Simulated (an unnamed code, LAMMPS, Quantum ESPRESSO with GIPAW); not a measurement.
# Reading the 27Al spectrum of a model aluminosilicate glass

The model is an aluminosilicate glass of 45 atoms, Si5Al8Sr5O27, relaxed by DFT. Its 27Al parameters were calculated by GIPAW (PBE, shifts against aqueous Al3+), field gradients by PAW.

Simulated spectrum: 27Al fast MAS, 23.5 T (260.9 MHz), central transition to second order, lines broadened by 4 ppm; rigid lattice, with dipolar and J couplings and satellite transitions left out.

| δ (ppm) | intensity |
| --- | --- |
| 110.2 | 0.00 |
| 105.8 | 0.00 |
| 101.4 | 0.00 |
| 97.0 | 0.00 |
| 92.6 | 0.02 |
| 88.2 | 0.18 |
| 84.6 | 0.28 |
| 83.8 | 0.27 |
| 79.4 | 0.12 |
| 75.0 | 0.10 |
| 70.6 | 0.36 |
| 66.2 | 0.76 |
| 62.5 | 0.90 |
| 61.8 | 0.89 |
| 57.4 | 0.29 |
| 53.0 | 0.07 |
| 48.6 | 0.05 |
| 44.2 | 0.05 |
| 39.8 | 0.24 |
| 35.8 | 1.00 |
| 35.4 | 0.97 |
| 31.0 | 0.12 |
| 26.6 | 0.06 |
| 22.2 | 0.06 |
| 17.8 | 0.06 |
| 13.4 | 0.03 |
| 9.0 | 0.02 |
| 4.6 | 0.02 |
| 0.2 | 0.02 |
| -4.2 | 0.02 |
| -8.6 | 0.01 |
| -13.0 | 0.01 |
| -17.4 | 0.01 |
| -21.9 | 0.00 |
| -26.3 | 0.00 |
| -30.7 | 0.00 |
| -35.1 | 0.00 |
| -39.5 | 0.00 |
| -43.5 | 0.00 |

Well-separated maxima, weaker and overlapping ones left out (ppm: height): 84.6: 0.28, 62.5: 0.90, 35.8: 1.00.

```tsv
line	δ_iso (ppm)	span on the shift scale (ppm)	|C_Q| (MHz)	η_Q
1	90.2	53.2	7.85	0.50
2	75.6	79.8	10.13	0.43
3	73.5	77.9	8.42	0.57
4	68.9	21.5	7.32	0.13
5	66.0	138.9	19.43	0.65
6	64.4	44.7	5.68	0.87
7	39.1	84.2	5.22	0.28
8	36.4	68.7	3.03	0.61
```

Q: Sort the Al atoms by their surroundings.

In the model: Al[4]: lines 1, 2, 3, 4, 5, 6; Al[5]: lines 7, 8. The classes stand apart in shift or in quadrupolar coupling.

```tsv
atom	surroundings	further	mean bond (Å)	bridge angle (°)	δ_iso (ppm)
Al10	Al[4]	next 3 Al, 1 Si (an anion bridges three)	1.775	134	90.2
Al11	Al[4]	next 3 Al, 2 Si (an anion bridges three)	1.794	119	75.6
Al9	Al[4]	next 4 Al, 1 Si (an anion bridges three)	1.777	163	73.5
Al7	Al[4]	next 4 Al, 1 Si (an anion bridges three)	1.801	124	68.9
Al12	Al[4]	next 1 Al, 3 Si (an anion bridges three)	1.815	154	66.0
Al13	Al[4]	next 4 Si	1.779	128	64.4
Al8	Al[5]	next 5 Al, 2 Si (an anion bridges three) (a shared edge)	1.874	155	39.1
Al6	Al[5]	next 4 Al, 3 Si (an anion bridges three) (a shared edge)	1.883	151	36.4
```

Higher coordination shields Al: the mean shift drops by 35 ppm for each further neighbour. A cell this small, quenched at 50 K/ps, samples local units but gives no reliable shares of them. Strain and the lack of motion tend to raise the couplings of tetrahedral and modifier sites above measured ones. Non-bridging oxygen on aluminium is rare in real glasses unless modifiers are in large excess, and a fast quench makes more of it. In tests on four oxide crystals this set-up gave field gradients 4 to 9 % above those of a second PAW code at oxygen, and 6 % below at Al in corundum. The response used a single k-point, (¼, ¼, ¼). In tests on three oxide cells of about 25 atoms that left errors of 1 to 3.5 ppm on Si and Al, under 1 ppm on B, Li and H and 5 to 12 ppm on O (r.m.s., against a shifted 2×2×2 mesh); other nuclei were not tested. Spans missed by up to 10 ppm on Si and Al and by tens of ppm on O, so none are given for anions. The reference line of 27Al has a scatter of 4.0 ppm.

Wall times in the study that this comes from, which may hold more runs than are used here (PBE, Sr5Al8Si5O27, 45 atoms), on shared hosts:

| program | run | k-mesh | cutoff | hardware | wall time |
| --- | --- | --- | --- | --- | --- |
| unnamed code | SCF and fields at the nuclei | 2×2×2 | 420 eV | 4 threads of Arm Neoverse V1 | 34 s |

Each time is that of one step. Some steps read the files of earlier runs, which need not all be listed here.

[Logs are printed without paths, hosts, clocks, repeated set-up lines and the standing remarks that a program may print on its own settings, such as how far it seeks lower states.]

[Hosts, paths, dates, database ids (printed as entryN), source tags and the programs' standing remarks are cut or masked in the printed files.]

[Where a shifted k mesh is named, it is that of the shielding runs; field gradients and relaxations by the unnamed code can have run on the unshifted mesh.]

[This study's Quantum ESPRESSO runs used a patched development version (8.0dev).]
